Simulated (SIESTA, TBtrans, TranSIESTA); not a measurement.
# Ca(111) with the stacking steps -: electron transport, part 3 of 4

A study of how the conductance of Ca(111) with the stacking steps - changes with the level of theory. The current runs along the third cell vector; the first and last atoms are layers of the leads.

SIESTA 5.4.2, TranSIESTA 5.4.2 and TBtrans 5.4.2; PBE, numerical atomic orbitals (DZP), PseudoDojo norm-conserving files converted to PSML; other levels are named step by step (the session's first sound run).

So far, transmission at the Fermi level: step 4 (T(E) at 0 V, case PBE, DZP) 1.15; step 8 (transmission at zero bias, case basis TZP, energy shift 0.002 Ry) 1.16. Also open channels of the lead: step 4 1.20; step 8 1.20.

## 9. Self-consistent junction, 0 V, case basis TZP

This step: PBE, numerical atomic orbitals (TZP), PseudoDojo norm-conserving files converted to PSML; open system by non-equilibrium Green functions (TranSIESTA 5.4.2).

Changed here: basis TZP. A smaller basis is cheaper as a rule and a larger one more complete; the conductance shows what that is worth. The electrode was run again at this level first.

Input file DEV.fdf:

```
SystemLabel DEV
NumberOfAtoms 14
NumberOfSpecies 1
%block ChemicalSpeciesLabel
  1 20 Ca
%endblock ChemicalSpeciesLabel
LatticeConstant 1.0 Ang
%block LatticeVectors
  3.903229 0.000000 0.000000
  1.951615 3.380296 0.000000
  0.000000 0.000000 44.617629
%endblock LatticeVectors
AtomicCoordinatesFormat Ang
%block AtomicCoordinatesAndAtomicSpecies
  0.000000 0.000000 1.593487 1
  1.951615 1.126765 4.780460 1
  3.903229 2.253531 7.967434 1
  0.000000 0.000000 11.154407 1
  1.951615 1.126765 14.341381 1
  3.903229 2.253531 17.528354 1
  1.951615 1.126765 20.715328 1
  3.903229 2.253531 23.902301 1
  0.000000 0.000000 27.089275 1
  1.951615 1.126765 30.276248 1
  3.903229 2.253531 33.463222 1
  0.000000 0.000000 36.650195 1
  1.951615 1.126765 39.837169 1
  3.903229 2.253531 43.024142 1
%endblock AtomicCoordinatesAndAtomicSpecies
XC.Functional GGA
XC.Authors PBE
PAO.BasisSize TZP
PAO.EnergyShift 0.01 Ry
PAO.SplitNorm 0.15
Mesh.Cutoff 300 Ry
ElectronicTemperature 300 K
Spin non-polarized
MaxSCFIterations 200
SCF.MustConverge true
SCF.DM.Tolerance 0.002
SCF.H.Tolerance 0.03 eV
TS.SCF.DM.Tolerance 0.0001
TS.SCF.H.Tolerance 2.205e-04 Ry
SCF.Mixer.Method Pulay
SCF.Mixer.Weight 0.05
SCF.Mixer.History 10
WriteMullikenPop 1
%block kgrid.MonkhorstPack
  8 0 0 0.0
  0 8 0 0.0
  0 0 2 0.0
%endblock kgrid.MonkhorstPack
%block TS.Elecs
  Left
  Right
%endblock TS.Elecs
%block TS.Elec.Left
  HS ELEC.TSHS
  DM-init bulk
  chemical-potential Left
  semi-inf-direction -A3
  electrode-position 1
  bulk true
  Eta 0.0001 eV
  Out-of-core true
  tbt.Out-of-core false
%endblock TS.Elec.Left
%block TS.Elec.Right
  HS ELEC.TSHS
  DM-init bulk
  chemical-potential Right
  semi-inf-direction +A3
  electrode-position end -1
  bulk true
  Eta 0.0001 eV
  Out-of-core true
  tbt.Out-of-core false
%endblock TS.Elec.Right
%block TS.ChemPots
  Left
  Right
%endblock TS.ChemPots
%block TS.ChemPot.Left
  mu V/2
  contour.eq
    begin
      C-Left
      T-Left
    end
%endblock TS.ChemPot.Left
%block TS.Contour.C-Left
  part circle
  from -70.0 eV + V/2 to -10 kT + V/2
  points 40
  method g-legendre
%endblock TS.Contour.C-Left
%block TS.Contour.T-Left
  part tail
  from prev to inf
  points 10
  method g-fermi
%endblock TS.Contour.T-Left
%block TS.ChemPot.Right
  mu -V/2
  contour.eq
    begin
      C-Right
      T-Right
    end
%endblock TS.ChemPot.Right
%block TS.Contour.C-Right
  part circle
  from -70.0 eV - V/2 to -10 kT - V/2
  points 40
  method g-legendre
%endblock TS.Contour.C-Right
%block TS.Contour.T-Right
  part tail
  from prev to inf
  points 10
  method g-fermi
%endblock TS.Contour.T-Right
TS.Elecs.Neglect.Principal true
TS.Contours.Eq.Pole 2.5 eV
%block TS.Contours.nEq
  neq
%endblock TS.Contours.nEq
%block TS.Contour.nEq.neq
  part line
  from -|V|/2 - 5 kT to |V|/2 + 5 kT
  delta 0.02 eV
  method mid-rule
%endblock TS.Contour.nEq.neq
Diag.ParallelOverK true
SaveElectrostaticPotential true
DM.UseSaveDM true
SolutionMethod transiesta
TS.Voltage 0 eV
TS.SCF.dQ.Converge false
TS.Contours.nEq.Eta 0.005 eV
```

Command:

```
$ OMP_NUM_THREADS=1 mpirun -n 4 siesta DEV.fdf > tzp.scf0.out
```

The log of the run:

```text
[...]
initatomlists: Number of atoms, orbitals, and projectors:     14   140   252
siesta: k-grid: Number of k-points = 77
ts: Voltage                                         =    0.0000 Volts
Attempting to read DM, EDM from TSDE file... Failed...
Attempting to read DM from file... Failed...
InitMesh: MESH = 36 x 36 x 480 = 622080
[...]
iscf     Eharris(eV)        E_KS(eV)     FreeEng(eV)     dDmax    Ef(eV) dHmax(eV)
[...]
ts-scf:   10   -17387.657359   -17387.655651   -17387.655651  0.000043 -3.493846  0.005148
[...]
ts-scf:   12   -17387.661359   -17387.654905   -17387.654905  0.000131 -3.493846  0.000635
ts-q:    79.735    29.736     0.265    29.736     0.265  0.864E-03
ts-scf:   13   -17387.654963   -17387.654935   -17387.654935  0.000004 -3.493846  0.000307
[...]
SCF Convergence by DM+H criterion
max |DM_out - DM_in|         :     0.0000036481
max |H_out - H_in|      (eV) :     0.0003069386
     Q(TS) - Q(dev)          :     0.0008637845
SCF cycle converged after 13 iterations
Total charge                  [Q]  :    140.00086
Excess charge                [dQ]  :  8.63784E-04
siesta:         Total =  -14729.621261
siesta:         Fermi =      -3.493846
Job completed
```

The job ended after 21 s (4 MPI ranks of Arm Neoverse V2, shared host; peak memory 0.85 GiB).

The open region is not held to a fixed charge; it ends 8.6e-4 electron over neutrality, which is small.

## 10. Transmission at zero bias, case basis TZP

This step: PBE, numerical atomic orbitals (TZP), PseudoDojo norm-conserving files converted to PSML; open system by non-equilibrium Green functions (TBtrans 5.4.2).

Input file TBT.fdf:

```
TS.Voltage 0 eV
%block TBT.k
  14 0 0 0.0
  0 14 0 0.0
  0 0 1 0.0
%endblock TBT.k
%block TBT.Contour.line
  from -1.02 eV to 1.02 eV
  delta 0.04 eV
  method mid-rule
%endblock TBT.Contour.line
TBT.T.Bulk true
TBT.DOS.Gf true
TBT.T.Eig 0
TBT.Elecs.Eta 0.0001 eV
%include DEV.fdf
```

Command:

```
$ OMP_NUM_THREADS=1 mpirun -n 4 tbtrans TBT.fdf > tzp.tbt0.out
```

The log of the run:

```text
[set-up: chosen lines alone; mixer, timer, moment and ruler lines and repeats of a warning are left out throughout]
                           *  WELCOME TO TBtrans  *
reinit: Reading from file TBT.fdf
reinit: System Label: DEV
tbt: Number of transport k-points = 100
tbt: Electronic temperature (reference)             =  300.0000 K
tbt: No applied bias
tbt:           >> Electrodes <<
tbt: >> Left
tbt:   Chemical shift                               =    0.000000 eV
tbt:   Electronic temperature                       =  300.000000 K
[...]
tbt:   Electronic temperature                       =  300.000000 K
tbt:   Electrode self-energy imaginary Eta          =  0.1000E-03 eV
ts:              >> TBtrans contour <<
 Left principal cell is perfect!
 Right principal cell is perfect!
Region (8): [A]-device
  [ 4 -- 11 ]
  [ 1 -- 3 ]
  [ 4 -- 5 ]
  [ 12 -- 14 ]
  [ 10 -- 11 ]
Region (5): [TRI] device region
tbt: [memory] sum of electrode and sparse: 1.206 MB
tbt: Estimated file size of DEV.TBT.nc: 2.789 MB
[...]
Currents (ensure entire Fermi function window):
Left -> Right, V [V] / I [A]:  0.00000     V /  0.00000     A
Left -> Right, V [V] / P [W]:  0.00000     V /  0.00000     W
```

Run time: 6.2 s. Hardware: 4 MPI ranks; peak memory 0.19 GiB.

One spin. Table of transmission by energy, zero at the Fermi level:

| energy (eV) | transmission |
| --- | --- |
| -1.000 | 0.992 |
| -0.920 | 0.981 |
| -0.880 | 1.01 |
| -0.800 | 1.08 |
| -0.720 | 1.04 |
| -0.640 | 1.07 |
| -0.600 | 1.10 |
| -0.520 | 1.07 |
| -0.440 | 1.10 |
| -0.360 | 1.12 |
| -0.320 | 1.10 |
| -0.280 | 1.13 |
| -0.240 | 1.08 |
| -0.160 | 1.13 |
| -0.120 | 1.14 |
| -0.040 | 1.15 |
| 0.000 | 1.16 |
| 0.040 | 1.22 |
| 0.120 | 1.14 |
| 0.160 | 1.09 |
| 0.240 | 1.06 |
| 0.320 | 1.01 |
| 0.360 | 0.990 |
| 0.440 | 1.01 |
| 0.520 | 0.970 |
| 0.600 | 1.04 |
| 0.640 | 1.07 |
| 0.720 | 1.18 |
| 0.800 | 1.20 |
| 0.880 | 1.23 |
| 0.920 | 1.25 |
| 1.000 | 1.24 |

The conductance is 1.16 G0, 0.97 % over that of the case PBE, DZP. Per area that is a resistance of 0.00146 Ω µm², or 0.0534 fΩ m² once the contact resistance of the lead's 1.207 channels (thermal mean) is taken off.

## 11. The junction at zero bias, case basis SZP

This step: PBE, numerical atomic orbitals (SZP), PseudoDojo norm-conserving files converted to PSML; open system by non-equilibrium Green functions (TranSIESTA 5.4.2).

Changed here: basis SZP. A smaller basis is cheaper as a rule and a larger one more complete; the conductance shows what that is worth. The electrode was run again at this level first.

Changes to DEV.fdf since step 9:

```diff
@@ -31,3 +31,3 @@
 XC.Authors PBE
-PAO.BasisSize TZP
+PAO.BasisSize SZP
 PAO.EnergyShift 0.01 Ry
```

Command:

```
$ OMP_NUM_THREADS=1 mpirun -n 4 siesta DEV.fdf > szp.scf0.out
```

The log of the run:

```text
[...]
initatomlists: Number of atoms, orbitals, and projectors:     14   112   252
siesta: k-grid: Number of k-points = 77
ts: Voltage                                         =    0.0000 Volts
Attempting to read DM, EDM from TSDE file... Failed...
Attempting to read DM from file... Failed...
InitMesh: MESH = 36 x 36 x 480 = 622080
[...]
iscf     Eharris(eV)        E_KS(eV)     FreeEng(eV)     dDmax    Ef(eV) dHmax(eV)
[...]
ts-scf:   10   -17393.962937   -17393.960102   -17393.960102  0.000047 -3.390526  0.005440
[...]
ts-scf:   12   -17393.967210   -17393.959555   -17393.959555  0.000111 -3.390526  0.000592
ts-q:    79.654    29.652     0.347    29.652     0.347 -0.124E-02
ts-scf:   13   -17393.959424   -17393.959493   -17393.959493  0.000003 -3.390526  0.000499
[...]
SCF Convergence by DM+H criterion
max |DM_out - DM_in|         :     0.0000025852
max |H_out - H_in|      (eV) :     0.0004993413
     Q(TS) - Q(dev)          :    -0.0012446909
SCF cycle converged after 13 iterations
Total charge                  [Q]  :    139.99876
Excess charge                [dQ]  : -1.24469E-03
siesta:         Total =  -14728.499714
siesta:         Fermi =      -3.390526
Job completed
```

It took 15 s on 4 MPI ranks; peak memory 0.81 GiB.

The open region is not held to a fixed charge; it ends 0.0012 electron under neutrality, which is small.

## 12. Transmission at zero bias, case basis SZP

This step: PBE, numerical atomic orbitals (SZP), PseudoDojo norm-conserving files converted to PSML; open system by non-equilibrium Green functions (TBtrans 5.4.2).

TBT.fdf is that of step 10.

Command:

```
$ OMP_NUM_THREADS=1 mpirun -n 4 tbtrans TBT.fdf > szp.tbt0.out
```

The log of the run:

```text
[set-up: chosen lines alone; mixer, timer, moment and ruler lines and repeats of a warning are left out throughout]
                           *  WELCOME TO TBtrans  *
reinit: Reading from file TBT.fdf
reinit: System Label: DEV
tbt: Number of transport k-points = 100
tbt: Electronic temperature (reference)             =  300.0000 K
tbt: No applied bias
tbt:           >> Electrodes <<
tbt: >> Left
tbt:   Chemical shift                               =    0.000000 eV
tbt:   Electronic temperature                       =  300.000000 K
[...]
tbt:   Electronic temperature                       =  300.000000 K
tbt:   Electrode self-energy imaginary Eta          =  0.1000E-03 eV
ts:              >> TBtrans contour <<
 Left principal cell is perfect!
 Right principal cell is perfect!
Region (8): [A]-device
  [ 4 -- 11 ]
  [ 1 -- 3 ]
  [ 4 -- 5 ]
  [ 12 -- 14 ]
  [ 10 -- 11 ]
Region (5): [TRI] device region
tbt: [memory] sum of electrode and sparse: 714.875 kB
tbt: Estimated file size of DEV.TBT.nc: 2.244 MB
[...]
Currents (ensure entire Fermi function window):
Left -> Right, V [V] / I [A]:  0.00000     V /  0.00000     A
Left -> Right, V [V] / P [W]:  0.00000     V /  0.00000     W
```

The job ended after 3.8 s (4 MPI ranks; peak memory 0.19 GiB).

One spin. Transmission against energy, zero at the Fermi level:

| energy (eV) | transmission |
| --- | --- |
| -1.000 | 0.994 |
| -0.920 | 0.959 |
| -0.880 | 0.973 |
| -0.800 | 0.916 |
| -0.720 | 0.931 |
| -0.640 | 1.04 |
| -0.600 | 1.04 |
| -0.560 | 1.05 |
| -0.520 | 1.02 |
| -0.440 | 1.00 |
| -0.360 | 1.02 |
| -0.320 | 0.965 |
| -0.240 | 1.03 |
| -0.160 | 1.04 |
| -0.120 | 1.05 |
| -0.040 | 1.08 |
| 0.000 | 1.02 |
| 0.040 | 1.07 |
| 0.120 | 0.944 |
| 0.160 | 0.911 |
| 0.240 | 0.952 |
| 0.320 | 0.921 |
| 0.360 | 0.859 |
| 0.440 | 0.864 |
| 0.520 | 0.883 |
| 0.600 | 0.946 |
| 0.640 | 0.945 |
| 0.720 | 0.939 |
| 0.800 | 0.929 |
| 0.880 | 1.03 |
| 0.920 | 1.03 |
| 1.000 | 1.02 |

The conductance is 1.05 G0, 9.2 % under that of the case PBE, DZP. Per area that is a resistance of 0.00163 Ω µm², or 0.170 fΩ m² once the contact resistance of the lead's 1.168 channels (thermal mean) is taken off.

## 13. Levels compared

This step: transmission of one junction over levels of basis, functional and code, with cost (SIESTA post-processed).

The levels are set side by side. They share one geometry, unless a row names other leads, so they differ by the settings that each row names.

Times from shared hosts; unsound rungs are left out. Ladder, by row:

| level | program | T at E_F, sum over listed spins | conductance (G0) | r.m.s. of T(E) from the first row | core-minutes, all zero-bias steps |
| --- | --- | --- | --- | --- | --- |
| PBE, DZP | TBtrans | 1.146 | 1.152 | 0 | 1.75 |
| basis TZP, energy shift 0.002 Ry | TBtrans | 1.157 | 1.148 | 0.06336 | 3.44 |
| basis TZP | TBtrans | 1.156 | 1.163 | 0.03527 | 1.97 |
| basis SZP | TBtrans | 1.017 | 1.046 | 0.1128 | 1.38 |

1e-10 stands for smaller values and for energies where a level's lead has no channel. Transmission against energy, zero at the Fermi level:

| energy (eV) | PBE, DZP | basis TZP, energy shift 0.002 Ry | basis TZP | basis SZP |
| --- | --- | --- | --- | --- |
| -1.000 | 0.994 | 0.961 | 0.992 | 0.994 |
| -0.840 | 1.07 | 1.05 | 1.04 | 0.945 |
| -0.720 | 1.04 | 1.08 | 1.04 | 0.931 |
| -0.600 | 1.12 | 1.07 | 1.10 | 1.04 |
| -0.560 | 1.07 | 1.06 | 1.07 | 1.05 |
| -0.440 | 1.09 | 1.09 | 1.10 | 1.00 |
| -0.360 | 1.11 | 1.12 | 1.12 | 1.02 |
| -0.280 | 1.06 | 1.12 | 1.13 | 0.986 |
| -0.160 | 1.12 | 1.12 | 1.13 | 1.04 |
| 0.000 | 1.15 | 1.16 | 1.16 | 1.02 |
| 0.040 | 1.21 | 1.16 | 1.22 | 1.07 |
| 0.160 | 1.01 | 1.11 | 1.09 | 0.911 |
| 0.280 | 1.01 | 1.06 | 1.03 | 0.941 |
| 0.440 | 0.969 | 1.01 | 1.01 | 0.864 |
| 0.560 | 0.958 | 1.05 | 0.996 | 0.922 |
| 0.720 | 1.17 | 1.25 | 1.18 | 0.939 |
| 0.840 | 1.17 | 1.22 | 1.19 | 0.997 |
| 0.920 | 1.24 | 1.19 | 1.25 | 1.03 |
| 1.000 | 1.23 | 1.26 | 1.24 | 1.02 |

## 14. The electrode run with other settings

This step: PBE, numerical atomic orbitals (DZP), PseudoDojo norm-conserving files converted to PSML; periodic bulk run (SIESTA 5.4.2).

System of this step: principal layer of the lead. The cell holds 3 atoms: 3 Ca. Its edges and angles: a = 3.903 Å, b = 3.903 Å, c = 9.561 Å, α = 90.0°, β = 90.0°, γ = 60.0°. The structure's axis is c.

Input file ELEC.fdf:

```
SystemLabel ELEC
NumberOfAtoms 3
NumberOfSpecies 1
%block ChemicalSpeciesLabel
  1 20 Ca
%endblock ChemicalSpeciesLabel
LatticeConstant 1.0 Ang
%block LatticeVectors
  3.903229 0.000000 0.000000
  1.951615 3.380296 0.000000
  0.000000 0.000000 9.560920
%endblock LatticeVectors
AtomicCoordinatesFormat Ang
%block AtomicCoordinatesAndAtomicSpecies
  0.000000 0.000000 1.593487 1
  1.951615 1.126765 4.780460 1
  3.903229 2.253531 7.967434 1
%endblock AtomicCoordinatesAndAtomicSpecies
XC.Functional GGA
XC.Authors PBE
PAO.BasisSize DZP
PAO.EnergyShift 0.002 Ry
PAO.SplitNorm 0.15
Mesh.Cutoff 300 Ry
ElectronicTemperature 300 K
Spin non-polarized
MaxSCFIterations 200
SCF.MustConverge true
SCF.DM.Tolerance 0.0001
SCF.H.Tolerance 0.001 eV
SCF.Mixer.Method Pulay
SCF.Mixer.Weight 0.05
SCF.Mixer.History 10
WriteMullikenPop 1
%block kgrid.MonkhorstPack
  8 0 0 0.0
  0 8 0 0.0
  0 0 10 0.0
%endblock kgrid.MonkhorstPack
Diag.ParallelOverK true
TS.HS.Save true
TS.DE.Save true
```

Command:

```
$ OMP_NUM_THREADS=1 mpirun -n 4 siesta ELEC.fdf > dzp.v0.lead.out
```

The log of the run:

```text
[set-up: chosen lines alone; mixer, timer, moment and ruler lines and repeats of a warning are left out throughout]
                           *  WELCOME TO SIESTA  *
reinit: Reading from file ELEC.fdf
reinit: System Label: ELEC
Semicore shell(s) with  8 electrons included in the valence for Ca
%block PAO.Basis                 # Define Basis set
# WARNING: This information might be incomplete!
Ca                    4                    # Species label, number of l-shells
 n=3   0   1                         # n, l, Nzeta
   3.662
   1.000
 n=4   0   2                         # n, l, Nzeta
  10.113      7.074
   1.000      1.000
 n=3   1   1                         # n, l, Nzeta
   4.240
   1.000
 n=4   1   1                         # n, l, Nzeta
  10.113
   1.000
%endblock PAO.Basis
siesta: System type = bulk
initatomlists: Number of atoms, orbitals, and projectors:      3    27    54
redata: Spin configuration                          = none
redata: Mesh Cutoff                                 =   300.0000 Ry
redata: Max. number of SCF Iter                     =      200
Total number of electrons:    30.000000
siesta: k-grid: Number of k-points = 360
Attempting to read DM from file... Failed...
InitMesh: MESH = 36 x 36 x 100 = 129600
InitMesh: Mesh cutoff (required, used) =   300.000   302.345 Ry
[...]
iscf     Eharris(eV)        E_KS(eV)     FreeEng(eV)     dDmax    Ef(eV) dHmax(eV)
   scf:    1    -3145.094521    -3157.387932    -3157.391235  2.396035 -3.719405  1.246160
   scf:    2    -3157.399650    -3157.393811    -3157.397134  0.024448 -3.723484  1.167922
   scf:    3    -3157.466966    -3157.434709    -3157.438325  0.322332 -3.783956  0.009043
   scf:    4    -3157.433942    -3157.434354    -3157.437994  0.024157 -3.793880  0.102834
   scf:    5    -3157.435031    -3157.434725    -3157.438338  0.024713 -3.790499  0.004973
   scf:    6    -3157.434725    -3157.434725    -3157.438338  0.000188 -3.790478  0.004263
mix: Pulay -- inversion failed, > SVD [rank/size] 2 / 5
   scf:    7    -3157.434728    -3157.434727    -3157.438339  0.001082 -3.790331  0.000040
   scf:    8    -3157.434727    -3157.434727    -3157.438339  0.000010 -3.790330  0.000018
SCF Convergence by DM+H criterion
max |DM_out - DM_in|         :     0.0000104228
max |H_out - H_in|      (eV) :     0.0000179871
SCF cycle converged after 8 iterations
[...]
siesta: E_KS(eV) =            -3157.4347
[...]
Max    0.000397    constrained
[...]
siesta: Final energy (eV):
siesta:  Band Struct. =    -829.137411
siesta:       Kinetic =    1059.968496
siesta:       Hartree =     790.752312
siesta:         Edftu =       0.000000
siesta:       Eso     =       0.000000
siesta:    Ext. field =       0.000000
siesta:         Exch. =    -551.748328
siesta:         Corr. =     -40.112958
siesta:     Bulk bias =       0.000000
siesta:   Exch.-corr. =    -591.861286
siesta:  Ion-electron =   -2913.313907
siesta:       Ion-ion =   -1502.980343
siesta:       Ekinion =       0.000000
siesta: D3 dispersion =       0.000000
siesta:         Total =   -3157.434727
siesta:         Fermi =      -3.790330
[...]
WARNING: BASIS_ENTHALPY and BASIS_HARRIS_ENTHALPY files are deprecated. They will be removed in future releases.
[...]
Mulliken Atomic Populations:
Atom #   charge [q] valence [e]  Species
     1     0.000010    9.999990  Ca
     2    -0.000019   10.000019  Ca
     3     0.000010    9.999990  Ca
--------------------
 Total    -0.000000
[...]
Job completed
Job completed
```

Run time: 3.4 s. Hardware: 4 MPI ranks; peak memory 0.71 GiB.

The run finished with changed settings (shift = 0.002); it serves as a test.

(Continued in part 4 of 4.)

[Logs are printed without paths, hosts, clocks, repeated set-up lines and the standing remarks that a program may print on its own settings, such as how far it seeks lower states.]

[Hosts, paths, dates, database ids (printed as entryN), source tags and the programs' standing remarks are cut or masked in the printed files.]

[The hand estimate by Mott's formula is printed only where it lies within 25 % of the full integral.]
